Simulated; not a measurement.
# LiBr (model cell, started as zinc blende): phonons and vibrational spectra, part 2 of 3

How does LiBr (model cell, started as zinc blende) vibrate, and is this structure a minimum?

DFT PBEsol, scalar-relativistic, plane waves, PAW; PAW set soft_1.

So far. Step 3 (Relaxing to small forces for the phonons): The forces vanish by symmetry and the pressure is 0.000 GPa, within the tolerances set. The cell now holds 24.49 Å³/atom. The relaxed cell has a = 5.808 Å (conventional setting).

The structure was built from a prototype and need not be the compound's stable phase.

## 4. Linear response at the zone centre

The zone centre comes first: it holds the modes that light can see, as far as symmetry allows. The response to a homogeneous field gives the Born charges and the dielectric tensor, and its change with displacement the Raman tensors.

Contents of input.yaml:

```yaml
crystal:
  lattice:
    - [0.0, 2.9039360575, 2.9039360575]
    - [2.9039360575, 0.0, 2.9039360575]
    - [2.9039360575, 2.9039360575, 0.0]
  atoms:
    - { symbol: Li, position: [0.0, 0.0, 0.0] }
    - { symbol: Br, position: [0.25, 0.25, 0.25] }
kpoints:
  mp_grid: { grid: [8, 8, 8] }
hamiltonian:
  xc: pbesol
  pseudopotentials: { kind: paw, paw: { folder: soft_1 }, xc_functional: pbe }
scf:
  occupations: { method: fixed }
output:
  eigenvalues: true
phonons:
  method: dfpt
  dielectric: true
  rigid_motions: translations
  raman: true
```

Launch:

```
dft run input.yaml --threads 4 --pin off --max-ram 10240MiB --backend cpu --events-out ev --progress --plain --runs-dir out
```

Numbers of over 12 decimals in the logs are rounded to 6 here.

Log:

```text
[...]
Crystal: 2 atoms, lattice volume = 48.977 Å³
Basis set: ecut = 420 eV, 941 PW (Γ), exchange–correlation on 60×60×60 points (8 copies of the dense FFT grid, shifted against one another)
Bands: 9, of which v1, the nominal top of the filled ones, is band 5 counted from 1 (4 counted from 0)
Symmetry: 24 space group operations
k-points: 95 of 512 (irreducible under 4 space group operations, time reversal used)
[...]
SCF iter   1: F=—  HF=-2942.632044 eV  |F-HF|=—  |Δ(HF+E_count)|=         —  Δρ=2.51e-2  dr2=3.21e-1  ethr=3.10e-3  ⟨swp⟩=4.9  Hψ=4990  notcnv=0  defer=49
[...]
SCF iter   7: F=-2942.564299 eV  HF=-2942.564299 eV  |F-HF|=1.26e-10  |Δ(HF+E_count)|=   4.05e-8  Δρ=4.28e-7  dr2=7.83e-11  ethr=1.00e-12  ⟨swp⟩=8.0  Hψ=6050  notcnv=0
SCF 1 converged in 7 iterations: F = -2942.564299 eV  dr2 = 7.83e-11
[...]
DFPT response loops at Γ: preconditioner auto → none (the input reference at scf.mixing.eps_inf says where Resta's filter doesn't serve); β = 0.50; Broyden in place of MSR1
── the response to a field inside a basis, on 8×8×8 k-points: an SCF that follows is theirs, and a resumed run solves both again ──
Bands: 6, of which v1, the nominal top of the filled ones, is band 5 counted from 1 (4 counted from 0)
k-points: 60 of 512 (irreducible under 6 space group operations, time reversal used)
[...]
Eigensolver: Dense (60 Hₖ)
SCF iter   1: F=—  HF=-2942.563809 eV  |F-HF|=—  |Δ(HF+E_count)|=         —  Δρ=3.67e-5  dr2=1.07e-7  ethr=1.00e-1
[...]
SCF iter   4: F=-2942.563811 eV  HF=-2942.563811 eV  |F-HF|=1.77e-11  |Δ(HF+E_count)|=  5.09e-11  Δρ=1.67e-7  dr2=3.47e-12  ethr=1.88e-12
SCF 1 converged in 4 iterations: F = -2942.563811 eV  dr2 = 3.47e-12
[...]
SCF converged after 7 iterations
Free energy (F): -2942.564299 eV
[...]
Internal energy: -2942.564299 eV  (E = F + TS)
E sigma→0 (E₀):  -2942.564299 eV
Fermi energy:    0.267194 eV
[...]
--- Band table (eV; the first three rows and the last of 95) ---
[...]
--- Phonons (Γ-DFPT): 2 representative perturbations + reference, on 95 of 512 k-points (Σ response iterations 6) ---
  k mesh reduced under 4 symmetry operations, with k and −k counted as one. Each operation leaves every solved perturbation unchanged. A smaller set is not considered because the run solves the response to a homogeneous field
  ASR residual: 2.416e-5 → 0.000e0 eV/Å²; symmetrization residual: 5.320e-7 eV/Å²
  ASR residual per site (eV/Å²): 1.39e-5 2.42e-5
  Γ frequencies (cm⁻¹): 0.00 0.00 0.00 291.37 291.37 291.37
  ε∞ (high-frequency dielectric tensor):
        2.839986     0.000000    -0.000000
       -0.000000     2.839986     0.000000
        0.000000    -0.000000     2.839986
  ε⁰ (static dielectric tensor: ions relaxed, cell fixed):
        4.758573     0.000000     0.000000
        0.000000     4.758573     0.000000
        0.000000     0.000000     4.758573
  ε⁰ − ε∞ (ionic part):
        1.918587     0.000000     0.000000
        0.000000     1.918587     0.000000
        0.000000     0.000000     1.918587
  softest optical mode at Γ: 291.37 cm⁻¹; the repairs (sum rule, projections) moved no ω² at Γ by more than (0.82 cm⁻¹)²
  Born effective charges Z* (e; rows j = field, columns β = displacement):
    site 0:
         1.01744   -0.00000    0.00000
         0.00000    1.01744   -0.00000
         0.00000    0.00000    1.01744
    site 1:
        -1.01744    0.00000   -0.00000
        -0.00000   -1.01744    0.00000
        -0.00000   -0.00000   -1.01744
  Z* charge neutrality: 1.038e-5 e pre-enforcement
  k-mesh period / interband length: 32.9 Å / 1.46 Å = 22.57 at k = (0.0000, 0.0000, 0.0000), direct gap 4.854 eV — 14 or more, which is no proof of convergence
  Raman tensors (in the event stream and the table raman_tensors.tsv): an entry may err by 1.8e-3 Å², one of the second-order susceptibility by 2.0e-3 pm/V (basis, points and sum rule); their sum over the sites missed zero by 3.927e-6 Å² ahead of its enforcement
  optical modes at Γ without the LO–TO term, one row a degenerate level:
      ω (cm⁻¹)  modes    IR ((D/Å)²/amu)  static Raman (Å⁴/amu)  depolarisation
        291.37      3            11.2204                 3.5872           0.750
  optical modes at Γ + LO–TO along q̂ = [1.0000, 0.0000, 0.0000]:
      ω (cm⁻¹)  modes    IR ((D/Å)²/amu)  static Raman (Å⁴/amu)  depolarisation
        291.37      2             7.4803                 2.3915           0.750
        377.15      1             3.7401                 0.9459           0.750
  optical modes at Γ + LO–TO along q̂ = [0.0000, 1.0000, 0.0000]:
      ω (cm⁻¹)  modes    IR ((D/Å)²/amu)  static Raman (Å⁴/amu)  depolarisation
        291.37      2             7.4803                 2.3915           0.750
        377.15      1             3.7401                 0.9459           0.750
  optical modes at Γ + LO–TO along q̂ = [0.0000, 0.0000, 1.0000]:
      ω (cm⁻¹)  modes    IR ((D/Å)²/amu)  static Raman (Å⁴/amu)  depolarisation
        291.37      2             7.4803                 2.3915           0.750
        377.15      1             3.7401                 0.9459           0.750
```

The job ended after 26 s (4 threads of Arm Neoverse V2, shared host; peak memory 0.54 GiB; 98 s of CPU time).

The column dr2 measures how far the density is from self-consistency, as an energy; F and HF (Harris–Foulkes) agree once it is small.

This step gave:

| Property | Result |
| --- | --- |
| sum-rule residual before enforcement | 2.42e-5 eV/Å² |
| miss of the charge sum rule | 1.04e-5 e |
| point group | -43m |
| highest optical mode at the zone centre (no LO-TO term) | 291.4 cm⁻¹ |
| lowest optical zone-centre mode | 291.4 cm⁻¹ |
| mean high-frequency dielectric constant | 2.84 |
| largest Born charge (third of the trace) | 1.017 e |
| mean static dielectric constant | 4.759 |
| top of the zone-centre spectrum with the field | 377.1 cm⁻¹ |

Without the LO-TO term. Patterns of degenerate modes are one choice out of their space. Modes at Γ, with each element's share of the kinetic energy:

```tsv
mode	frequency (cm⁻¹)	symmetry	Li %	Br %
1	0.0	acoustic	8	92
2	0.0	acoustic	8	92
3	0.0	acoustic	8	92
4	291.4	T2	92	8
5	291.4	T2	92	8
6	291.4	T2	92	8
```

Displacements in mode 4 (291.4 cm⁻¹), the largest set to 1:
```
Li1  0.00  0.00  1.00
Br2  0.00  0.00 -0.09
```

Optical modes at the zone centre, without and with the macroscopic field of the longitudinal modes; each column is sorted by frequency, so a row need not hold one and the same mode. Modes with and without the field, by row:

```tsv
rank among optical modes	no field (cm⁻¹)	q along (1, 0, 0) (cm⁻¹)
1	291.4	291.4
2	291.4	291.4
3	291.4	377.1
```

Born charge (rows field, columns displacement) (e), principal values of the symmetric part by kind of site:

```tsv
atom	atoms with these values	low	middle	high	mean
Li1	1	1.02	1.02	1.02	1.02
Br2	1	-1.02	-1.02	-1.02	-1.02
```

In full for Li1:

```
1.02 0.00 0.00
0.00 1.02 0.00
0.00 0.00 1.02
```

High-frequency dielectric tensor:

```
2.84 0.00 0.00
0.00 2.84 0.00
0.00 0.00 2.84
```

Static dielectric tensor (ions relaxed, fixed cell):

```
4.76 0.00 0.00
0.00 4.76 0.00
0.00 0.00 4.76
```

Transverse modes. Infrared lines, with heights relative to the strongest:

```tsv
position (cm⁻¹)	label	relative intensity
291	T2	100
```

Activity x (w_L - w)^4 (n + 1)/w, 532 nm, 300 K; modes without the macroscopic field alone. Raman lines, with heights relative to the strongest:

```tsv
position (cm⁻¹)	label	relative intensity
291	T2	100
```

Static second-order susceptibility (pm/V), twice the coefficient d of second-harmonic generation. Second order susceptibility, by row:

```tsv
field along	xx	yy	zz	yz	xz	xy
x	0	0	0	-0.65	0	0
y	0	0	0	0	-0.65	0
z	0	0	0	0	0	-0.65
```

Before it was imposed, the acoustic sum rule was missed by 2.4e-5 eV/Å² and the charge sum rule by 1.0e-5 e. Small misses are needed for a sound result but don't prove that mesh and cutoff are converged. The lowest optical mode is real, 291 cm⁻¹.

## 5. Phonons on a q mesh

Stability and thermal properties need the whole zone. Linear response on a 4×4×4 q mesh gives force constants as far as a supercell of that size would, and the tensors from the zone-centre run are typed in so that the long-range dipole term is interpolated apart.

input.yaml, the sections that differ from step 4:

```yaml
phonons:
  method: dfpt
  qmesh: [4, 4, 4]
  temperatures: { t_max: 1000, t_step: 50 }
  qpath:
    path:
      - [[0.0, 0.0, 0.0], [-0.5, -0.5, 0.0], [-0.375, -0.375, 0.25]]
      - [[-0.375, 0.0, 0.375], [0.0, 0.0, 0.0], [0.0, 0.0, 0.5], [-0.5, -0.25, 0.25], [-0.5, -0.5, 0.0]]
    npoints: 10
  non_analytic_term:
    high_frequency_dielectric_tensor: [[2.84, 0.0, 0.0], [0.0, 2.84, 0.0], [0.0, 0.0, 2.84]]
    born_effective_charges:
      - { species: Li, tensor: [[1.0174, 0.0, 0.0], [0.0, 1.0174, 0.0], [0.0, 0.0, 1.0174]] }
      - { species: Br, tensor: [[-1.0174, 0.0, 0.0], [0.0, -1.0174, 0.0], [0.0, 0.0, -1.0174]] }
    source: "zone-centre run at this cell"
# crystal, kpoints, hamiltonian, scf, output: as in step 4
```

Log:

```text
Warning: phonons: the dynamical matrix that this run interpolates holds no multipole term above the dipole-dipole one, and a site of this crystal is no centre of inversion, so its interpolated transverse optical and acoustic branches and sound speeds can stay off near Gamma, and the density of states and the thermodynamics with them. What a run solves at a wave vector of phonons.qpoints, Gamma apart, where the deck admits one, is free of this, and under fd what a larger phonons.supercell samples
[...]
Crystal: 2 atoms, lattice volume = 48.977 Å³
Basis set: ecut = 420 eV, 941 PW (Γ), exchange–correlation on 60×60×60 points (8 copies of the dense FFT grid, shifted against one another)
Bands: 9, of which v1, the nominal top of the filled ones, is band 5 counted from 1 (4 counted from 0)
Symmetry: 24 space group operations
k-points: 29 of 512 (time reversal used)
[...]
SCF iter   1: F=—  HF=-2942.632127 eV  |F-HF|=—  |Δ(HF+E_count)|=         —  Δρ=2.51e-2  dr2=3.20e-1  ethr=3.10e-3  ⟨swp⟩=4.9  Hψ=1520  notcnv=0  defer=17
[...]
SCF iter   8: F=-2942.564299 eV  HF=-2942.564299 eV  |F-HF|=5.91e-12  |Δ(HF+E_count)|=  1.84e-10  Δρ=7.23e-8  dr2=2.16e-12  ethr=1.00e-12  ⟨swp⟩=8.1  Hψ=1600  notcnv=0
SCF 1 converged in 8 iterations: F = -2942.564299 eV  dr2 = 2.16e-12
[...]
NSCF: frozen V_eff on 29 k-points
[...]
DFPT response loops at q = (0, 0, 0) (fractional): preconditioner auto → none (the input reference at scf.mixing.eps_inf says where Resta's filter doesn't serve); β = 0.50; Broyden in place of MSR1
[...]
SCF converged after 8 iterations
Free energy (F): -2942.564299 eV
[...]
Internal energy: -2942.564299 eV  (E = F + TS)
E sigma→0 (E₀):  -2942.564299 eV
Fermi energy:    0.267201 eV
[...]
--- Band table (eV; the first three rows and the last of 29) ---
[...]
--- Phonons (Γ-DFPT): 2 representative perturbations + reference (Σ response iterations 6) ---
  ASR residual: 2.211e-5 → 0.000e0 eV/Å²; symmetrization residual: 5.559e-7 eV/Å²
  ASR residual per site (eV/Å²): 2.21e-5 2.07e-7
  Γ frequencies (cm⁻¹): 0.00 0.00 0.00 291.37 291.37 291.37
--- Phonons (arbitrary-q DFPT): 8 irreducible q on the 4×4×4 mesh ---
  q = [0.0000, 0.0000, 0.0000] (star 1, of the zone-centre solve; hermiticity 5.58e-7, symmetrization 3.26e-13): -0.00 0.00 0.00 291.37 291.37 291.37
  q = [0.0000, 0.0000, 0.2500] (star 8, 2 solved perturbations on 288 of 512 k-point pairs; hermiticity 2.38e-7, symmetrization 1.26e-13): 29.09 29.09 77.51 290.27 290.27 365.96
[...]
q = [0.0000, 0.2500, 0.2500] (star 6, 4 solved perturbations in 528 linear systems a pass and spin channel, the states on 164 of 512 k-point pairs; hermiticity 3.23e-7, symmetrization 4.94e-14): 44.34 44.34 77.24 287.95 287.95 372.69
[...]
sum rule: each row above includes the acoustic sum rule's correction from the zone centre's row sums; it moved no ω² by more than (0.93 cm⁻¹)²
  mesh force constants: q→R imaginary residual 1.70e-18; ASR residual 2.211e-5 → 0.000e0 eV/Å²; symmetrization residual 1.776e-15 eV/Å²
  interpolated dispersion: 63 rows × 6 modes
  density of states and harmonic sums: on the 20×20×20 q-mesh, interpolated from the force constants of a 4×4×4 supercell (with the dipole–dipole term of supplied tensors)
  largest difference from the sums on the solved wave vectors: F 1.30e-2 eV, S 1.70e-5 and C_V 3.99e-6 eV/K
  zero-point energy: 0.070639 eV/cell   skipped modes (ω ≤ 0): 3   left out of the sums: 6.25e-5 of the cell's modes: C_V's classical limit lies that fraction below 3 k_B per atom; for a crystal, a wire or a layer, F and S can be off by more, and a phonons.interpolated_qmesh denser along its periods is the remedy for the sampling
```

Elapsed: 38 s, on 4 threads; peak memory 0.69 GiB; 2.4 min of CPU time.

Numbers from this step:

```
sum-rule residual before enforcement                       : 2.21e-5 eV/Å²
lowest frequency on the path                               : 0 cm⁻¹
highest frequency on the path or at a solved wavevector    : 377.1 cm⁻¹
mean frequency                                             : 189.9 cm⁻¹
Debye temperature (second moment)                          : 422 K
logarithmic mean frequency                                 : 140 cm⁻¹
lowest mode on the q mesh (acoustic modes at Γ apart)      : 29.09 cm⁻¹
zero-point energy per atom                                 : 35.32 meV
heat capacity at 300 K                                     : 22.72 J/(mol atoms K)
vibrational entropy at 300 K                               : 36.05 J/(mol atoms K)
edges of the widest gap between branches, on path and mesh : 112, 284.9 cm⁻¹
```

Frequencies (cm⁻¹) solved at each irreducible wavevector; negative means imaginary. Frequencies by wavevector, by row:

```tsv
q in reciprocal lattice units	star	mode 1	mode 2	mode 3	mode 4	mode 5	mode 6
0 0 0	1	0	0	0	291.4	291.4	291.4
0 0 0.25	8	29.1	29.1	77.5	290.3	290.3	366
0 0 -0.5	4	39.7	39.7	112	289.9	289.9	353.3
0 0.25 0.25	6	44.3	44.3	77.2	287.9	287.9	372.7
0 0.25 -0.5	24	52.3	70.2	103.9	287.2	293.4	350.7
0 0.25 -0.25	12	42.2	71.2	95.8	289.1	295.8	346.9
0 -0.5 -0.5	3	60.6	60.6	111.6	284.9	284.9	369.1
0.25 -0.5 -0.25	6	73.5	74.8	103.6	285	301.5	338.2
```

Interpolated from a 4×4×4 q mesh, with the LO-TO term (at Γ the limit along the path; where Γ stands inside the path, tables give the limit on arrival). Phonon branches along the path, in cm⁻¹:

```tsv
point	branch 1	branch 2	branch 3	branch 4	branch 5	branch 6
Γ	0	0	0	291	291	377
halfway	44	44	77	288	288	373
X	61	61	112	285	285	369
halfway	59	68	110	286	287	362
U	55	80	106	287	292	349
jump to K	55	80	106	287	292	349
halfway	32	56	81	290	294	357
Γ	0	0	0	291	291	377
halfway	29	29	78	290	290	366
L	40	40	112	290	290	353
halfway	52	68	107	287	296	344
W	74	75	104	285	302	338
halfway	67	67	108	285	291	356
X	61	61	112	285	285	369
```

The phonon branches as a text plot (rows in cm⁻¹):

```
    369 |***************         *************                 **
    354 |               ***    **             ********      ***
    338 |                  ****                       ******
    322 |
    306 |                                               ****
    291 |********************************************************
    275 |
    259 |
    244 |
    228 |
    212 |
    196 |
    181 |
    165 |
    149 |
    134 |
    118 |           ***                         *****          **
    102 |        ***   ********               **     **********
     86 |       *        ****  **            *
     71 |    ***       **    *** *         **         *********
     55 |   *   *************   * **      *        ******      **
     39 |  * ***             ********    *   ********
     24 | ***                    *****  * ***
      8 |**                         ******
         Γ           X  U|K            Γ         L        W     X
```

Tetrahedra on a 20×20×20 mesh, mean over bins of 5 cm-1. Interpolated from a 4×4×4 q mesh. The phonon density of states by wavenumber; read off at these points:

wavenumber (cm⁻¹), phonon density of states (1/cm⁻¹/cell) and a bar:
```
        2      0.000 
       18      0.004 #
       28      0.010 ##
       42      0.044 #######
       52      0.052 ########
       58      0.057 #########
       68      0.038 ######
       82      0.013 ##
       92      0.014 ##
      102      0.066 ##########
      108      0.049 ########
      118      0.000 
      132      0.000 
      142      0.000 
      158      0.000 
      172      0.000 
      182      0.000 
      198      0.000 
      208      0.000 
      222      0.000 
      238      0.000 
      248      0.000 
      262      0.000 
      272      0.000 
      288      0.193 ##############################
      298      0.056 #########
      312      0.000 
      328      0.000 
      338      0.002 
      348      0.042 ######
      352      0.037 ######
      362      0.024 ####
      378      0.001
```

(Continued in part 3 of 3.)

[Logs are printed without paths, hosts, clocks, repeated set-up lines and the standing remarks that a program may print on its own settings, such as how far it seeks lower states.]

[Hosts, paths, dates, database ids (printed as entryN), source tags and the programs' standing remarks are cut or masked in the printed files.]
